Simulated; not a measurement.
# A breaking trace: O, between Ni (111) faces with pyramids, part 6 of 7

Wanted: the geometry, energy and conductance at each step of a pull.

DFT PBE, plane waves, PAW; relaxation of a junction, electrodes held but for their tips (the session's first sound run).

So far, conductance of the junction (G₀): step 3 (transmission between the leads, displacement 0 Å) 0.894; step 5 (other starting moments, displacement 0.3 Å) 0.879; step 7 (other starting moments, displacement 0.6 Å) 0.914; step 9 (other starting moments, displacement 0.9 Å) 0.990.

### 10. Relaxing the junction, displacement 1.3 Å

This step: DFT PBE, plane waves, PAW; relaxation of a junction, electrodes held but for their tips.

The electrodes are moved to a displacement of 1.3 Å, starting from the last relaxed geometry, with the added length put in thirds behind each tip atom and into one gap between the tips; the free atoms then relax.

The cell differs from the one that the last finished run ended in (c 22.516 → 22.916 Å).

input.yaml reads:

```yaml
crystal:
  lattice:
    - [7.4670476093, 0.0, 0.0]
    - [3.7335238047, 6.4666529209, 0.0]
    - [0.0, 0.0, 22.9159383153]
  atoms:
    - { symbol: Ni, position: [0.722222222, 0.722222222, 0.0], spin: 0.66 }
    - { symbol: Ni, position: [0.722222222, 0.055555556, 0.0], spin: 0.66 }
    - { symbol: Ni, position: [0.722222222, 0.388888889, 0.0], spin: 0.66 }
    - { symbol: Ni, position: [0.055555556, 0.722222222, 0.0], spin: 0.66 }
    - { symbol: Ni, position: [0.055555556, 0.055555556, 0.0], spin: 0.63 }
    - { symbol: Ni, position: [0.055555556, 0.388888889, 0.0], spin: 0.63 }
    - { symbol: Ni, position: [0.388888889, 0.722222222, 0.0], spin: 0.66 }
    - { symbol: Ni, position: [0.388888889, 0.055555556, 0.0], spin: 0.63 }
    - { symbol: Ni, position: [0.388888889, 0.388888889, 0.0], spin: 0.66 }
    - { symbol: Ni, position: [0.833333333, 0.833333333, 0.088683821], spin: 0.68 }
    - { symbol: Ni, position: [0.833333333, 0.166666667, 0.088683821], spin: 0.67 }
    - { symbol: Ni, position: [0.833333333, 0.5, 0.088683821], spin: 0.67 }
    - { symbol: Ni, position: [0.166666667, 0.833333333, 0.088683821], spin: 0.67 }
    - { symbol: Ni, position: [0.166666667, 0.166666667, 0.088683821], spin: 0.66 }
    - { symbol: Ni, position: [0.166666667, 0.5, 0.088683821], spin: 0.67 }
    - { symbol: Ni, position: [0.5, 0.833333333, 0.088683821], spin: 0.67 }
    - { symbol: Ni, position: [0.5, 0.166666667, 0.088683821], spin: 0.67 }
    - { symbol: Ni, position: [0.5, 0.5, 0.088683821], spin: 0.69 }
    - { symbol: Ni, position: [0.944444444, 0.944444444, 0.17736764], spin: 0.73 }
    - { symbol: Ni, position: [0.944444444, 0.277777778, 0.17736764], spin: 0.68 }
    - { symbol: Ni, position: [0.944444444, 0.611111111, 0.17736764], spin: 0.73 }
    - { symbol: Ni, position: [0.277777778, 0.944444444, 0.17736764], spin: 0.68 }
    - { symbol: Ni, position: [0.277777778, 0.277777778, 0.17736764], spin: 0.68 }
    - { symbol: Ni, position: [0.277777778, 0.611111111, 0.17736764], spin: 0.68 }
    - { symbol: Ni, position: [0.611111111, 0.944444444, 0.17736764], spin: 0.73 }
    - { symbol: Ni, position: [0.611111111, 0.277777778, 0.17736764], spin: 0.68 }
    - { symbol: Ni, position: [0.611111111, 0.611111111, 0.17736764], spin: 0.68 }
    - { symbol: Ni, position: [0.395743945, 0.395743945, 0.265728383], spin: 0.91 }
    - { symbol: Ni, position: [0.70851211, 0.395743945, 0.265728383], spin: 0.91 }
    - { symbol: Ni, position: [0.395743945, 0.70851211, 0.265728383], spin: 0.91 }
    - { symbol: Ni, position: [0.5, 0.5, 0.373861583], spin: 0.98 }
    - { symbol: O, position: [0.5, 0.5, 0.452992607], spin: 0.37 }
    - { symbol: Ni, position: [0.5, 0.5, 0.537942749], spin: 0.98 }
    - { symbol: Ni, position: [0.604260143, 0.604260143, 0.645590353], spin: 0.91 }
    - { symbol: Ni, position: [0.291479714, 0.604260143, 0.645590353], spin: 0.91 }
    - { symbol: Ni, position: [0.604260143, 0.291479714, 0.645590353], spin: 0.91 }
    - { symbol: Ni, position: [0.388888889, 0.388888889, 0.73394854], spin: 0.68 }
    - { symbol: Ni, position: [0.388888889, 0.722222222, 0.73394854], spin: 0.68 }
    - { symbol: Ni, position: [0.388888889, 0.055555556, 0.73394854], spin: 0.73 }
    - { symbol: Ni, position: [0.722222222, 0.388888889, 0.73394854], spin: 0.68 }
    - { symbol: Ni, position: [0.722222222, 0.722222222, 0.73394854], spin: 0.68 }
    - { symbol: Ni, position: [0.722222222, 0.055555556, 0.73394854], spin: 0.68 }
    - { symbol: Ni, position: [0.055555556, 0.388888889, 0.73394854], spin: 0.73 }
    - { symbol: Ni, position: [0.055555556, 0.722222222, 0.73394854], spin: 0.68 }
    - { symbol: Ni, position: [0.055555556, 0.055555556, 0.73394854], spin: 0.73 }
    - { symbol: Ni, position: [0.5, 0.5, 0.82263236], spin: 0.69 }
    - { symbol: Ni, position: [0.5, 0.833333333, 0.82263236], spin: 0.67 }
    - { symbol: Ni, position: [0.5, 0.166666667, 0.82263236], spin: 0.67 }
    - { symbol: Ni, position: [0.833333333, 0.5, 0.82263236], spin: 0.67 }
    - { symbol: Ni, position: [0.833333333, 0.833333333, 0.82263236], spin: 0.66 }
    - { symbol: Ni, position: [0.833333333, 0.166666667, 0.82263236], spin: 0.67 }
    - { symbol: Ni, position: [0.166666667, 0.5, 0.82263236], spin: 0.67 }
    - { symbol: Ni, position: [0.166666667, 0.833333333, 0.82263236], spin: 0.67 }
    - { symbol: Ni, position: [0.166666667, 0.166666667, 0.82263236], spin: 0.68 }
    - { symbol: Ni, position: [0.611111111, 0.611111111, 0.911316179], spin: 0.66 }
    - { symbol: Ni, position: [0.611111111, 0.944444444, 0.911316179], spin: 0.63 }
    - { symbol: Ni, position: [0.611111111, 0.277777778, 0.911316179], spin: 0.66 }
    - { symbol: Ni, position: [0.944444444, 0.611111111, 0.911316179], spin: 0.63 }
    - { symbol: Ni, position: [0.944444444, 0.944444444, 0.911316179], spin: 0.63 }
    - { symbol: Ni, position: [0.944444444, 0.277777778, 0.911316179], spin: 0.66 }
    - { symbol: Ni, position: [0.277777778, 0.611111111, 0.911316179], spin: 0.66 }
    - { symbol: Ni, position: [0.277777778, 0.944444444, 0.911316179], spin: 0.66 }
    - { symbol: Ni, position: [0.277777778, 0.277777778, 0.911316179], spin: 0.66 }
magnetization:
  spin_polarized: true
kpoints:
  mp_grid: { grid: [2, 2, 1] }
scf:
  occupations: { method: fermi_dirac, width: 0.1 }
hamiltonian:
  xc: pbe
relax:
  constraints:
    - { sites: [0, 1, 2, 3, 4, 5, 6, 7, 8, 9, 10, 11, 12, 13, 14, 15, 16, 17, 18, 19, 20, 21, 22, 23, 24, 25, 26, 36, 37, 38, 39, 40, 41, 42, 43, 44, 45, 46, 47, 48, 49, 50, 51, 52, 53, 54, 55, 56, 57, 58, 59, 60, 61, 62] }
  f_tol: 0.05
  max_steps: 45
```

Launch:

```
> dft run input.yaml --threads 16 --pin off --max-ram 61440MiB --backend cuda --events-out ev --progress --plain --runs-dir out
```

Numbers of over 12 decimals in the logs are rounded to 6 here.

The log of the run:

```text
[...]
Crystal: 63 atoms, lattice volume = 1106.537 Å³
Basis set: ecut = 420 eV, 21617 PW (Γ), exchange–correlation on 100×100×320 points (8 copies of the dense FFT grid, shifted against one another)
Bands: 700, of which v1, the nominal top of the filled ones, is band 561 counted from 1 (560 counted from 0)
Symmetry: 6 space group operations
[...]
k-points: 2 of 4
[...]
Starting moments: Σ|m| = 44.13 μB on 63 of 63 sites
[...]
- { symbol: Ni, position: [0.055556, 0.722222, 0.0] }
    - { symbol: Ni, position: [0.055556, 0.055556, 0.0] }
    - { symbol: Ni, position: [0.055556, 0.388889, 0.0] }
    - { symbol: Ni, position: [0.388889, 0.722222, 0.0] }
    - { symbol: Ni, position: [0.388889, 0.055556, 0.0] }
[...]
- { symbol: O, position: [0.5, 0.5, 0.483972] }
[...]
- { symbol: Ni, position: [0.944444444, 0.277777778, 0.911316] }
    - { symbol: Ni, position: [0.277778, 0.611111, 0.911316] }
    - { symbol: Ni, position: [0.277778, 0.944444, 0.911316] }
    - { symbol: Ni, position: [0.277778, 0.277777778, 0.911316] }
[key lines of the parts left out:]
SCF converged after 20 iterations
```

It took 74 s on 1 × NVIDIA GB200 with 16 threads of Arm Neoverse V2, shared host; peak memory 2.1 GiB; 6.5 min of CPU time.

The largest force component on a free atom ends at 0.028 eV/Å, under the limit of 0.05. The apex atoms end 3.48 Å apart, and their nearest bridge atoms lie at 1.73 Å (Ni–O) and 1.75 Å (Ni–O).

### 11. The open system, displacement 1.3 Å

This step: DFT PBE, plane waves, PAW; transmission of a junction between electrodes.

The transmission is computed for this geometry in the same way.

input.yaml reads:

```yaml
crystal:
  lattice:
    - [7.4670476093, 0.0, 0.0]
    - [3.7335238047, 6.4666529209, 0.0]
    - [0.0, 0.0, 22.9159383153]
  atoms:
    - { symbol: Ni, position: [0.722222222, 0.722222222, 0.0], spin: 0.67 }
    - { symbol: Ni, position: [0.722222222, 0.055555556, 0.0], spin: 0.67 }
    - { symbol: Ni, position: [0.722222222, 0.388888889, 0.0], spin: 0.67 }
    - { symbol: Ni, position: [0.055555556, 0.722222222, 0.0], spin: 0.67 }
    - { symbol: Ni, position: [0.0555555557, 0.0555555557, 0.0], spin: 0.67 }
    - { symbol: Ni, position: [0.0555555557, 0.3888888887, 0.0], spin: 0.67 }
    - { symbol: Ni, position: [0.388888889, 0.722222222, 0.0], spin: 0.67 }
    - { symbol: Ni, position: [0.3888888887, 0.0555555557, 0.0], spin: 0.67 }
    - { symbol: Ni, position: [0.388888889, 0.388888889, 0.0], spin: 0.67 }
    - { symbol: Ni, position: [0.8333333333, 0.8333333333, 0.088683821], spin: 0.67 }
    - { symbol: Ni, position: [0.833333333, 0.166666667, 0.088683821], spin: 0.67 }
    - { symbol: Ni, position: [0.833333333, 0.5, 0.088683821], spin: 0.67 }
    - { symbol: Ni, position: [0.166666667, 0.833333333, 0.088683821], spin: 0.67 }
    - { symbol: Ni, position: [0.1666666667, 0.1666666667, 0.088683821], spin: 0.67 }
    - { symbol: Ni, position: [0.166666667, 0.5, 0.088683821], spin: 0.67 }
    - { symbol: Ni, position: [0.5, 0.833333333, 0.088683821], spin: 0.67 }
    - { symbol: Ni, position: [0.5, 0.166666667, 0.088683821], spin: 0.67 }
    - { symbol: Ni, position: [0.5, 0.5, 0.088683821], spin: 0.67 }
    - { symbol: Ni, position: [0.9444444443, 0.9444444443, 0.17736764], spin: 0.67 }
    - { symbol: Ni, position: [0.944444444, 0.277777778, 0.17736764], spin: 0.67 }
    - { symbol: Ni, position: [0.9444444443, 0.6111111113, 0.17736764], spin: 0.67 }
    - { symbol: Ni, position: [0.277777778, 0.944444444, 0.17736764], spin: 0.67 }
    - { symbol: Ni, position: [0.277777778, 0.277777778, 0.17736764], spin: 0.67 }
    - { symbol: Ni, position: [0.277777778, 0.611111111, 0.17736764], spin: 0.67 }
    - { symbol: Ni, position: [0.6111111113, 0.9444444443, 0.17736764], spin: 0.67 }
    - { symbol: Ni, position: [0.611111111, 0.277777778, 0.17736764], spin: 0.67 }
    - { symbol: Ni, position: [0.611111111, 0.611111111, 0.17736764], spin: 0.67 }
    - { symbol: Ni, position: [0.3942766858, 0.3942766858, 0.2621078303], spin: 0.89 }
    - { symbol: Ni, position: [0.7114466285, 0.3942766858, 0.2621078303], spin: 0.89 }
    - { symbol: Ni, position: [0.3942766858, 0.7114466285, 0.2621078303], spin: 0.89 }
    - { symbol: Ni, position: [0.5, 0.5, 0.4085415378], spin: 0.95 }
    - { symbol: O, position: [0.5, 0.5, 0.4839719117], spin: 0.33 }
    - { symbol: Ni, position: [0.5, 0.5, 0.5604722157], spin: 0.81 }
    - { symbol: Ni, position: [0.6056941498, 0.6056941498, 0.6481460216], spin: 0.9 }
    - { symbol: Ni, position: [0.2886117004, 0.6056941498, 0.6481460216], spin: 0.9 }
    - { symbol: Ni, position: [0.6056941498, 0.2886117004, 0.6481460216], spin: 0.9 }
    - { symbol: Ni, position: [0.388888889, 0.388888889, 0.73394854], spin: 0.67 }
    - { symbol: Ni, position: [0.388888889, 0.722222222, 0.73394854], spin: 0.67 }
    - { symbol: Ni, position: [0.3888888887, 0.0555555557, 0.73394854], spin: 0.67 }
    - { symbol: Ni, position: [0.722222222, 0.388888889, 0.73394854], spin: 0.67 }
    - { symbol: Ni, position: [0.722222222, 0.722222222, 0.73394854], spin: 0.67 }
    - { symbol: Ni, position: [0.722222222, 0.055555556, 0.73394854], spin: 0.67 }
    - { symbol: Ni, position: [0.0555555557, 0.3888888887, 0.73394854], spin: 0.67 }
    - { symbol: Ni, position: [0.055555556, 0.722222222, 0.73394854], spin: 0.67 }
    - { symbol: Ni, position: [0.0555555557, 0.0555555557, 0.73394854], spin: 0.67 }
    - { symbol: Ni, position: [0.5, 0.5, 0.82263236], spin: 0.67 }
    - { symbol: Ni, position: [0.5, 0.833333333, 0.82263236], spin: 0.67 }
    - { symbol: Ni, position: [0.5, 0.166666667, 0.82263236], spin: 0.67 }
    - { symbol: Ni, position: [0.833333333, 0.5, 0.82263236], spin: 0.67 }
    - { symbol: Ni, position: [0.8333333333, 0.8333333333, 0.82263236], spin: 0.67 }
    - { symbol: Ni, position: [0.833333333, 0.166666667, 0.82263236], spin: 0.67 }
    - { symbol: Ni, position: [0.166666667, 0.5, 0.82263236], spin: 0.67 }
    - { symbol: Ni, position: [0.166666667, 0.833333333, 0.82263236], spin: 0.67 }
    - { symbol: Ni, position: [0.1666666667, 0.1666666667, 0.82263236], spin: 0.67 }
    - { symbol: Ni, position: [0.611111111, 0.611111111, 0.911316179], spin: 0.67 }
    - { symbol: Ni, position: [0.6111111113, 0.9444444443, 0.911316179], spin: 0.67 }
    - { symbol: Ni, position: [0.611111111, 0.277777778, 0.911316179], spin: 0.67 }
    - { symbol: Ni, position: [0.9444444443, 0.6111111113, 0.911316179], spin: 0.67 }
    - { symbol: Ni, position: [0.9444444443, 0.9444444443, 0.911316179], spin: 0.67 }
    - { symbol: Ni, position: [0.944444444, 0.277777778, 0.911316179], spin: 0.67 }
    - { symbol: Ni, position: [0.277777778, 0.611111111, 0.911316179], spin: 0.67 }
    - { symbol: Ni, position: [0.277777778, 0.944444444, 0.911316179], spin: 0.67 }
    - { symbol: Ni, position: [0.277777778, 0.277777778, 0.911316179], spin: 0.67 }
magnetization:
  spin_polarized: true
kpoints:
  mp_grid: { grid: [4, 4, 1] }
scf:
  occupations: { method: fermi_dirac, width: 0.1 }
hamiltonian:
  xc: pbe
output:
  transmission:
    leads: [[54, 0]]
    e_range: [-0.42, 0.42]
    de: 0.035
    kmesh: [4, 4]
  write_potential: true
  write_density: true
  volumetric_format: npy
```

The log of the run:

```text
[...]
Crystal: 63 atoms, lattice volume = 1106.537 Å³
Basis set: ecut = 420 eV, 21617 PW (Γ)
Bands: 700, of which v1, the nominal top of the filled ones, is band 561 counted from 1 (560 counted from 0)
Symmetry: 6 space group operations
[...]
k-points: 4 of 16 (time reversal used)
[...]
Starting moments: Σ|m| = 43.64 μB on 63 of 63 sites
[...]
SCF converged after 59 iterations
[...]
--- Transmission ---
  basis      : 421 plane waves across, 33 finite elements along
  points     : 4, standing for a mesh of 4 x 4
  on the GPU : 4 up, 4 down of these points
[...]
filled         : 5.5 meV under the level at which it is neutral
    channels       : 5.812500e0 up, 1.400000e1 down
[...]
junction   : crystal 0 to crystal 0, -0.33 to 20.56 Å
    transmission   : 2.966458e-1 up, 1.961089e0 down
[...]
resistance     : 5.4242e-3 Ω µm² beyond half of each lead's own
```

Run time: 2.2 min. Hardware: 1 × NVIDIA GB200 with 16 threads; peak memory 7.2 GiB; 20 min of CPU time.

Transmission against energy, zero at the Fermi level:

```
energy (eV)  spin up  spin down
     -0.420    0.573      0.438
     -0.385    0.524      0.564
     -0.350    0.481      0.742
     -0.315    0.441       1.05
     -0.280    0.403       1.21
     -0.245    0.367      0.986
     -0.210    0.335       0.95
     -0.175    0.304       1.21
     -0.140     0.29       1.61
     -0.105    0.279       2.26
     -0.070    0.276       2.11
     -0.035    0.285       2.08
      0.000    0.297       1.96
      0.035    0.313       1.33
      0.070    0.318      0.934
      0.105    0.314      0.812
      0.140    0.309      0.732
      0.175    0.305      0.742
      0.210    0.304      0.789
      0.245    0.304      0.736
      0.280    0.304      0.763
      0.315    0.303      0.745
      0.350    0.300      0.761
      0.385    0.297      0.779
      0.420    0.296      0.800
```

The conductance is 1.02 G₀. The conductance is 1.0 times that of the last run that gave one. The lead's Hamiltonian steps by 14.9 meV, which the program lets pass, though it counts in the error estimate. The largest term of the program's error estimate is 124 %, from band edges of the leads and from resonances.

[end of part 6 of 7]

[Logs are printed without paths, hosts, clocks, repeated set-up lines and the standing remarks that a program may print on its own settings, such as how far it seeks lower states.]

[Hosts, paths, dates, database ids (printed as entryN), source tags and the programs' standing remarks are cut or masked in the printed files.]
